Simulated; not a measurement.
# Molecular dynamics of amorphous Si0.9Ge0.1 (122 atoms), part 2 of 3

Aim: follow amorphous Si0.9Ge0.1 (122 atoms) for a short time with forces from DFT, then look at structure and electrons in the last frame.

Kohn-Sham DFT, PBE, PAW (set soft_2), plane waves.

The cell: 110 Si and 12 Ge. The quench rate of 200 K/ps far exceeds what a furnace or splat quench reaches. The starting topology of bonds comes from the classical model. Only the Γ point is sampled, in a cell whose shortest periodic width is 14 Å.

So far. Step 2 (Single point at the start): Neighbours are counted within 2.88 Å (Si-Si), 2.93 Å (Si-Ge), 2.64 Å (Ge-Ge).

### 3. Dynamics at 600 K

A Nosé–Hoover thermostat steers the temperature while disturbing the dynamics little. The time step is 2.0 fs.

File input.yaml:

```yaml
crystal:
  lattice:
    - [13.6169, 0.0, 0.0]
    - [0.0, 13.6169, 0.0]
    - [0.0, 0.0, 13.6169]
  atoms:
    [... the 122 atom lines of step 2 ...]
kpoints:
  mp_grid: { grid: [1, 1, 1] }
hamiltonian:
  xc: pbe
scf:
  occupations: { method: fermi_dirac, width: 0.025 }
output:
  forces: true
  stress: true
md:
  timestep: 2.0
  n_steps: 100
  ensemble: nvt_nose_hoover
  temperature: 600
  initial_velocities: maxwell_boltzmann
  seed: 761
```

On the command line:

```sh
> dft run input.yaml --threads 4 --pin off --max-ram 8192MiB --backend cpu --events-out ev --progress --plain --runs-dir out
```

Numbers of over 12 decimals in the logs are rounded to 6 here.

Output:

```text
Warning: md: disabling space-group detection — thermal motion breaks the input geometry's symmetry, so no spatial operation reduces the k-mesh or symmetrises the density; time reversal is kept, so that k and −k are solved as one point where they differ and the mesh holds both, and exact exchange and, on two spinor components, a DFT+U term hold to it where the run has them: [...]
Warning: output.stress: scf.convergence.dr2_threshold = 1e-7 eV (the SCF's general default) is looser than the 1.08e-8 eV advised for a printed stress (1e-10 eV for each atom of the cell: 122, of which 108 are counted). What an SCF threshold leaves in a stress goes as its square root, and in the free energy as the threshold itself, and one threshold admits the most on a small cell: [...]
[...]
Crystal: 122 atoms, lattice volume = 2524.845 Å³
Basis set: ecut = 420 eV, 49317 PW (Γ), exchange–correlation on 192×192×192 points (8 copies of the dense FFT grid, shifted against one another)
Bands: 426, of which v1, the nominal top of the filled ones, is band 304 counted from 1 (303 counted from 0)
Symmetry: 1 space group operations
k-points: 1
[...]
SCF iter   1: F=—  HF=-121437.900145 eV  |F-HF|=—  |Δ(HF+E_count)|=         —  Δρ=3.74e-3  dr2=1.54e0  ethr=1.77e-3  ⟨swp⟩=6.0  Hψ=1863  notcnv=0  defer=47
[...]
SCF iter  12: F=-121437.727442 eV  HF=-121437.727442 eV  |F-HF|=4.66e-10  |Δ(HF+E_count)|=   3.26e-8  Δρ=3.91e-7  dr2=1.41e-8  ethr=1.64e-11  ⟨swp⟩=3.0  Hψ=981  notcnv=0
SCF 1 converged in 12 iterations: F = -121437.727442 eV  dr2 = 1.41e-8
[...]
md step     0: t =     0.00 fs  T =   600.0 K  F+E_penalty+E_count = -121437.72744206 eV  E_kin = 9.384276 eV  conserved = -121428.34316614 eV  P_inst = -0.3798 GPa  (12 SCF iters)
[... from here on, the SCF cycles and remarks between the steps are left out ...]
md step     1: t =     2.00 fs  T =   595.0 K  F+E_penalty+E_count = -121437.64794687 eV  E_kin = 9.305298 eV  conserved = -121428.34265714 eV  P_inst = -0.3783 GPa  (8 SCF iters)
md step     2: t =     4.00 fs  T =   583.6 K  F+E_penalty+E_count = -121437.46884453 eV  E_kin = 9.127350 eV  conserved = -121428.34158173 eV  P_inst = -0.3649 GPa  (8 SCF iters)
md step     3: t =     6.00 fs  T =   566.9 K  F+E_penalty+E_count = -121437.20687656 eV  E_kin = 8.867187 eV  conserved = -121428.34005871 eV  P_inst = -0.3413 GPa  (9 SCF iters)
md step     4: t =     8.00 fs  T =   546.6 K  F+E_penalty+E_count = -121436.88596027 eV  E_kin = 8.548744 eV  conserved = -121428.33824657 eV  P_inst = -0.3103 GPa  (9 SCF iters)
md step     5: t =    10.00 fs  T =   524.3 K  F+E_penalty+E_count = -121436.53469703 eV  E_kin = 8.200636 eV  conserved = -121428.33632630 eV  P_inst = -0.2747 GPa  (4 SCF iters)
md step     6: t =    12.00 fs  T =   502.1 K  F+E_penalty+E_count = -121436.18348727 eV  E_kin = 7.853262 eV  conserved = -121428.33448595 eV  P_inst = -0.2376 GPa  (4 SCF iters)
md step     7: t =    14.00 fs  T =   481.8 K  F+E_penalty+E_count = -121435.86155356 eV  E_kin = 7.535834 eV  conserved = -121428.33289980 eV  P_inst = -0.2021 GPa  (4 SCF iters)
md step     8: t =    16.00 fs  T =   465.1 K  F+E_penalty+E_count = -121435.59418831 eV  E_kin = 7.273642 eV  conserved = -121428.33170808 eV  P_inst = -0.1709 GPa  (5 SCF iters)
md step     9: t =    18.00 fs  T =   453.0 K  F+E_penalty+E_count = -121435.40051116 eV  E_kin = 7.085831 eV  conserved = -121428.33100394 eV  P_inst = -0.1460 GPa  (4 SCF iters)
md step    10: t =    20.00 fs  T =   446.5 K  F+E_penalty+E_count = -121435.29194273 eV  E_kin = 6.983890 eV  conserved = -121428.33082845 eV  P_inst = -0.1290 GPa  (7 SCF iters)
md step    11: t =    22.00 fs  T =   445.7 K  F+E_penalty+E_count = -121435.27150258 eV  E_kin = 6.970954 eV  conserved = -121428.33117424 eV  P_inst = -0.1206 GPa  (4 SCF iters)
md step    12: t =    24.00 fs  T =   450.2 K  F+E_penalty+E_count = -121435.33394399 eV  E_kin = 7.041945 eV  conserved = -121428.33198166 eV  P_inst = -0.1205 GPa  (3 SCF iters)
md step    13: t =    26.00 fs  T =   459.4 K  F+E_penalty+E_count = -121435.46667173 eV  E_kin = 7.184469 eV  conserved = -121428.33314688 eV  P_inst = -0.1279 GPa  (3 SCF iters)
md step    14: t =    28.00 fs  T =   471.9 K  F+E_penalty+E_count = -121435.65134157 eV  E_kin = 7.380391 eV  conserved = -121428.33453406 eV  P_inst = -0.1410 GPa  (3 SCF iters)
md step    15: t =    30.00 fs  T =   486.4 K  F+E_penalty+E_count = -121435.86597450 eV  E_kin = 7.607917 eV  conserved = -121428.33599186 eV  P_inst = -0.1576 GPa  (4 SCF iters)
md step    16: t =    32.00 fs  T =   501.5 K  F+E_penalty+E_count = -121436.08735432 eV  E_kin = 7.843956 eV  conserved = -121428.33737120 eV  P_inst = -0.1751 GPa  (4 SCF iters)
md step    17: t =    34.00 fs  T =   515.7 K  F+E_penalty+E_count = -121436.29340760 eV  E_kin = 8.066484 eV  conserved = -121428.33854048 eV  P_inst = -0.1913 GPa  (3 SCF iters)
md step    18: t =    36.00 fs  T =   527.9 K  F+E_penalty+E_count = -121436.46527943 eV  E_kin = 8.256603 eV  conserved = -121428.33940540 eV  P_inst = -0.2039 GPa  (3 SCF iters)
md step    19: t =    38.00 fs  T =   537.1 K  F+E_penalty+E_count = -121436.58887755 eV  E_kin = 8.400095 eV  conserved = -121428.33991470 eV  P_inst = -0.2113 GPa  (3 SCF iters)
md step    20: t =    40.00 fs  T =   542.7 K  F+E_penalty+E_count = -121436.65578212 eV  E_kin = 8.488359 eV  conserved = -121428.34005442 eV  P_inst = -0.2126 GPa  (7 SCF iters)
md step    21: t =    42.00 fs  T =   544.7 K  F+E_penalty+E_count = -121436.66354505 eV  E_kin = 8.518741 eV  conserved = -121428.33984073 eV  P_inst = -0.2075 GPa  (4 SCF iters)
md step    22: t =    44.00 fs  T =   543.1 K  F+E_penalty+E_count = -121436.61547721 eV  E_kin = 8.494344 eV  conserved = -121428.33931541 eV  P_inst = -0.1964 GPa  (3 SCF iters)
md step    23: t =    46.00 fs  T =   538.6 K  F+E_penalty+E_count = -121436.52000870 eV  E_kin = 8.423406 eV  conserved = -121428.33854370 eV  P_inst = -0.1803 GPa  (4 SCF iters)
[...]
md step    93: t =   186.00 fs  T =   592.8 K  F+E_penalty+E_count = -121435.44017754 eV  E_kin = 9.271609 eV  conserved = -121428.33281412 eV  P_inst = 0.2961 GPa  (3 SCF iters)
md step    94: t =   188.00 fs  T =   595.9 K  F+E_penalty+E_count = -121435.47612046 eV  E_kin = 9.320369 eV  conserved = -121428.33284347 eV  P_inst = 0.3128 GPa  (3 SCF iters)
md step    95: t =   190.00 fs  T =   601.0 K  F+E_penalty+E_count = -121435.54319345 eV  E_kin = 9.399739 eV  conserved = -121428.33325958 eV  P_inst = 0.3271 GPa  (4 SCF iters)
md step    96: t =   192.00 fs  T =   607.6 K  F+E_penalty+E_count = -121435.63421640 eV  E_kin = 9.502603 eV  conserved = -121428.33398490 eV  P_inst = 0.3388 GPa  (4 SCF iters)
md step    97: t =   194.00 fs  T =   614.9 K  F+E_penalty+E_count = -121435.73694301 eV  E_kin = 9.616787 eV  conserved = -121428.33490205 eV  P_inst = 0.3483 GPa  (3 SCF iters)
md step    98: t =   196.00 fs  T =   621.9 K  F+E_penalty+E_count = -121435.83584615 eV  E_kin = 9.726793 eV  conserved = -121428.33590309 eV  P_inst = 0.3562 GPa  (4 SCF iters)
md step    99: t =   198.00 fs  T =   627.6 K  F+E_penalty+E_count = -121435.91385267 eV  E_kin = 9.815545 eV  conserved = -121428.33689539 eV  P_inst = 0.3637 GPa  (4 SCF iters)
md step   100: t =   200.00 fs  T =   630.8 K  F+E_penalty+E_count = -121435.95395163 eV  E_kin = 9.866031 eV  conserved = -121428.33778440 eV  P_inst = 0.3723 GPa  (8 SCF iters)
SCF converged after 8 iterations
Free energy (F): -121435.953952 eV
[...]
Internal energy: -121435.893588 eV  (E = F + TS)
E sigma→0 (E₀):  -121435.923770 eV
Entropy (-TS):   -0.060363 eV (-0.495 meV/atom)
Fermi energy:    6.437483 eV
[...]
--- Forces (eV/Å), atoms counted from 1 ---
  atom   1  Si    -0.36779349     0.09578297     0.18678738
  atom   2  Si    -0.15672147     0.38144132    -0.36577775
  atom   3  Si    -0.24425294     0.29099840    -0.37996349
  atom   4  Si    -0.01787632    -0.22294290     0.50948144
  atom   5  Si    -0.19780903    -0.42125238     0.30078327
  atom   6  Si    -0.69240546     1.82711315    -0.49098171
  atom   7  Si     1.18997029     0.43204565     0.10351459
  atom   8  Si    -0.28816211     0.25778198     0.15628003
  atom   9  Si    -0.33372002     0.10080744    -0.65483570
  atom  10  Si    -0.04180578     0.61606534    -0.85653677
  atom  11  Si     0.43095595    -0.02646304    -0.21029005
  atom  12  Si     0.74908388     0.40593318     0.64478812
  atom  13  Si    -0.71805251    -0.53101776    -0.04791917
  atom  14  Si    -0.80766953     0.52548187     0.11705593
[...]
atom 121  Ge    -0.26143885    -0.38550833    -0.29596987
  atom 122  Ge     0.43791160     0.00553939    -0.10102449
  max |Σ_I F_I| component: 3.31e-5 eV/Å
--- Stress (GPa, compression-positive) ---
        0.614313      -0.534425      -0.504128
       -0.534425       0.959024       0.373308
       -0.504128       0.373308      -1.719051
  P = ⅓ Tr σ = -0.0486 GPa (-0.486 kbar)
--- MD trajectory: 100 steps, t = 0.0 → 200.0 fs ---
  final state: T = 630.8 K   F+E_penalty+E_count = -121435.95395163 eV   E_kin = 9.866031 eV
  conserved energy: peak-to-peak 1.234e-2 eV (1.011e-4 eV/atom) over 200.0 fs
```

Wall time 26 min (4 threads of Arm Neoverse V2, shared host); peak memory 3.4 GiB.

The program notes that the SCF threshold is loose for the stress and it switched symmetry off.

The trajectory, sampled:

| time (fs) | T (K) | potential (meV/atom) | conserved (meV/atom) |
| --- | --- | --- | --- |
| 0.0 | 600 | 0.0 | 0.00 |
| 14.0 | 482 | 15.3 | 0.08 |
| 26.0 | 459 | 18.5 | 0.08 |
| 40.0 | 543 | 8.8 | 0.03 |
| 54.0 | 508 | 14.6 | 0.07 |
| 66.0 | 499 | 17.3 | 0.06 |
| 80.0 | 521 | 16.4 | 0.06 |
| 94.0 | 556 | 14.3 | 0.06 |
| 106.0 | 582 | 12.8 | 0.04 |
| 120.0 | 522 | 22.4 | 0.09 |
| 134.0 | 548 | 20.6 | 0.07 |
| 146.0 | 593 | 16.0 | 0.05 |
| 160.0 | 586 | 17.9 | 0.08 |
| 174.0 | 600 | 17.2 | 0.06 |
| 186.0 | 593 | 18.7 | 0.08 |
| 200.0 | 631 | 14.5 | 0.04 |

Mean square displacement from the first frame to the last: Si 0.18 Å², Ge 0.17 Å².

The mean square displacement by time lag:

| time lag (fs) | Ge (Å²) | Si (Å²) |
| --- | --- | --- |
| 2.0 | 6.2e-5 | 2.0e-4 |
| 6.0 | 5.5e-4 | 0.00176 |
| 10.0 | 0.00152 | 0.00478 |
| 14.0 | 0.00293 | 0.00911 |
| 18.0 | 0.00477 | 0.0145 |
| 22.0 | 0.00697 | 0.0208 |
| 26.0 | 0.00952 | 0.0276 |
| 30.0 | 0.0124 | 0.0347 |
| 34.0 | 0.0155 | 0.0418 |
| 38.0 | 0.0188 | 0.0488 |
| 42.0 | 0.0222 | 0.0554 |
| 46.0 | 0.0259 | 0.0616 |
| 50.0 | 0.0296 | 0.0673 |
| 54.0 | 0.0334 | 0.0724 |
| 58.0 | 0.0373 | 0.0771 |
| 62.0 | 0.0412 | 0.0815 |
| 66.0 | 0.0452 | 0.0856 |
| 70.0 | 0.0493 | 0.0896 |
| 74.0 | 0.0534 | 0.0936 |
| 78.0 | 0.0575 | 0.0977 |
| 82.0 | 0.0617 | 0.102 |
| 86.0 | 0.0659 | 0.107 |
| 90.0 | 0.0701 | 0.111 |
| 94.0 | 0.0742 | 0.116 |
| 100.0 | 0.0804 | 0.124 |

Over the second half of 200 fs the temperature averages 578 K, rising from about 558 to 606 K (means over the first and last quarter of that half). The conserved energy stays within 0.10 meV/atom, peak to peak. From first frame to last Si has the largest mean square displacement, 0.18 Å² at the end; the farthest move is 0.92 Å. The count of bonds goes from 256 in the first frame to 250 in the last, by one set of cutoffs: 12 pairs passed out of them and 6 came within. The run spans 0.20 ps, too short for its means to be equilibrium values.

### 4. Structure statistics late in the run

The g(r) is a mean over the second half; what follows it is taken at the last frame.

Bonds before and after, by the cutoffs listed below:

| pair | bonds before | bonds after | mean before (Å) | mean after (Å) | spread before (Å) | spread after (Å) |
| --- | --- | --- | --- | --- | --- | --- |
| Si-Si | 209 | 204 | 2.429 | 2.408 | 0.096 | 0.119 |
| Si-Ge | 45 | 44 | 2.482 | 2.532 | 0.133 | 0.135 |
| Ge-Ge | 2 | 2 | 2.455 | 2.533 | 0.013 | 0.046 |

Density 2.60 g/cm³, 20.70 Å³ an atom.

Mean of 14 frames. g(r), total and by pair (bins of 0.2 Å):

| r (Å) | total | Si-Si | Si-Ge | Ge-Ge |
| --- | --- | --- | --- | --- |
| 2.10 | 0.07 | 0.08 | 0.00 | 0.00 |
| 2.30 | 2.73 | 3.11 | 1.19 | 0.00 |
| 2.50 | 2.46 | 2.33 | 3.08 | 2.77 |
| 2.70 | 0.43 | 0.30 | 1.01 | 0.67 |
| 2.90 | 0.14 | 0.10 | 0.22 | 2.39 |
| 3.10 | 0.31 | 0.27 | 0.51 | 0.00 |
| 3.30 | 0.52 | 0.53 | 0.51 | 0.28 |
| 3.50 | 1.01 | 1.00 | 1.00 | 0.98 |
| 3.70 | 1.56 | 1.57 | 1.39 | 3.66 |
| 3.90 | 1.74 | 1.80 | 1.36 | 3.46 |
| 4.10 | 1.42 | 1.45 | 1.33 | 0.49 |
| 4.30 | 1.05 | 1.07 | 1.01 | 0.11 |
| 4.50 | 0.95 | 0.97 | 0.85 | 0.62 |
| 4.70 | 0.88 | 0.89 | 0.86 | 0.81 |
| 4.90 | 0.79 | 0.76 | 0.91 | 1.83 |
| 5.10 | 0.76 | 0.76 | 0.72 | 1.31 |
| 5.30 | 0.86 | 0.85 | 0.90 | 0.71 |
| 5.50 | 0.98 | 0.99 | 0.95 | 0.59 |
| 5.70 | 1.06 | 1.06 | 1.02 | 1.71 |
| 5.90 | 1.06 | 1.06 | 1.07 | 0.56 |
| 6.10 | 1.08 | 1.08 | 1.16 | 0.77 |
| 6.30 | 1.02 | 0.99 | 1.15 | 1.28 |
| 6.50 | 0.85 | 0.85 | 0.86 | 0.64 |
| 6.70 | 1.00 | 1.03 | 0.88 | 1.08 |

Bonds by pair of elements; cutoffs follow the first minimum of g(r), held within bounds set by covalent radii, and pairs that aren't listed don't count as bonded:

| pair A-B | cutoff (Å) | bonds | mean length (Å) | spread (Å) | shortest (Å) | B about A | A about B |
| --- | --- | --- | --- | --- | --- | --- | --- |
| Si-Si | 2.88 | 204 | 2.41 | 0.119 | 2.17 | 3.71 | 3.71 |
| Si-Ge | 2.93 | 44 | 2.53 | 0.135 | 2.35 | 0.4 | 3.67 |
| Ge-Ge | 2.68 | 2 | 2.53 | 0.046 | 2.49 | 0.333 | 0.333 |

How many atoms have how many bonded neighbours:

| element | mean | 3 | 4 | 5 |
| --- | --- | --- | --- | --- |
| Ge | 4 | 2 | 8 | 2 |
| Si | 4.11 | 3 | 92 | 15 |

Bond angles, per cent of each kind in bins of 5°:

| angle (°) | Si-Si-Si | Ge-Si-Si | Si-Ge-Si | Ge-Ge-Si |
| --- | --- | --- | --- | --- |
| 45–50 | 0.3 | 0.0 | 0.0 | 0.0 |
| 50–55 | 0.3 | 0.0 | 4.8 | 0.0 |
| 55–60 | 0.0 | 3.1 | 0.0 | 0.0 |
| 60–65 | 0.0 | 1.6 | 1.6 | 0.0 |
| 65–70 | 0.2 | 2.3 | 0.0 | 0.0 |
| 70–75 | 0.7 | 1.6 | 1.6 | 0.0 |
| 75–80 | 1.2 | 1.6 | 0.0 | 0.0 |
| 80–85 | 4.0 | 6.2 | 3.2 | 20.0 |
| 85–90 | 4.0 | 6.2 | 4.8 | 0.0 |
| 90–95 | 6.5 | 7.8 | 6.3 | 0.0 |
| 95–100 | 10.6 | 12.5 | 3.2 | 20.0 |
| 100–105 | 15.7 | 7.8 | 12.7 | 20.0 |
| 105–110 | 13.4 | 13.3 | 17.5 | 0.0 |
| 110–115 | 11.3 | 7.0 | 12.7 | 10.0 |
| 115–120 | 10.6 | 7.8 | 6.3 | 30.0 |
| 120–125 | 6.5 | 7.0 | 7.9 | 0.0 |
| 125–130 | 4.9 | 3.9 | 1.6 | 0.0 |
| 130–135 | 4.0 | 4.7 | 6.3 | 0.0 |
| 135–140 | 3.0 | 1.6 | 4.8 | 0.0 |
| 140–145 | 0.7 | 0.8 | 4.8 | 0.0 |
| 145–150 | 0.5 | 0.0 | 0.0 | 0.0 |
| 150–155 | 0.5 | 0.8 | 0.0 | 0.0 |
| 155–160 | 0.3 | 0.8 | 0.0 | 0.0 |
| 160–165 | 0.5 | 0.8 | 0.0 | 0.0 |
| 165–170 | 0.0 | 0.8 | 0.0 | 0.0 |
| 170–175 | 0.2 | 0.0 | 0.0 | 0.0 |

Bond angles (no mean is given where the spread exceeds 20°):

| angle | count | mean (°) | spread (°) |
| --- | --- | --- | --- |
| Si-Si-Si | 574 | 108 | 16.4 |
| Ge-Si-Si | 128 | - | - |
| Si-Ge-Si | 63 | - | - |
| Ge-Ge-Si | 10 | 103 | 12.9 |
| Ge-Si-Ge | 9 | - | - |

Bond length by coordination (bonds to H left out):

| element | coordination | atoms | mean bond length (Å) |
| --- | --- | --- | --- |
| Ge | 3 | 2 | 2.52 |
| Ge | 4 | 8 | 2.50 |
| Ge | 5 | 2 | 2.63 |
| Si | 3 | 3 | 2.42 |
| Si | 4 | 92 | 2.40 |
| Si | 5 | 15 | 2.50 |

Rings of the network by King's shortest-path rule, up to 12 atoms, one path for each pair of neighbours; H, halogens, alkali and alkaline-earth atoms are left out, and the last column divides by all other atoms, bonded or not:

| ring size (atoms) | rings | per network atom |
| --- | --- | --- |
| 3 | 6 | 0.049 |
| 4 | 15 | 0.123 |
| 5 | 54 | 0.443 |
| 6 | 104 | 0.852 |
| 7 | 62 | 0.508 |
| 8 | 10 | 0.082 |

With the cutoffs above, 67 % of Ge atoms have 4 and 84 % of Si atoms have 4 bonded neighbours. The Si-Si-Si angle averages 108° with a spread of 16°. Rings of 6 atoms are the most common (41 % of those counted); sizes run from 3 to 8.

[end of part 2 of 3]

[Logs are printed without paths, hosts, clocks, repeated set-up lines and the standing remarks that a program may print on its own settings, such as how far it seeks lower states.]

[Hosts, paths, dates, database ids (printed as entryN), source tags and the programs' standing remarks are cut or masked in the printed files.]
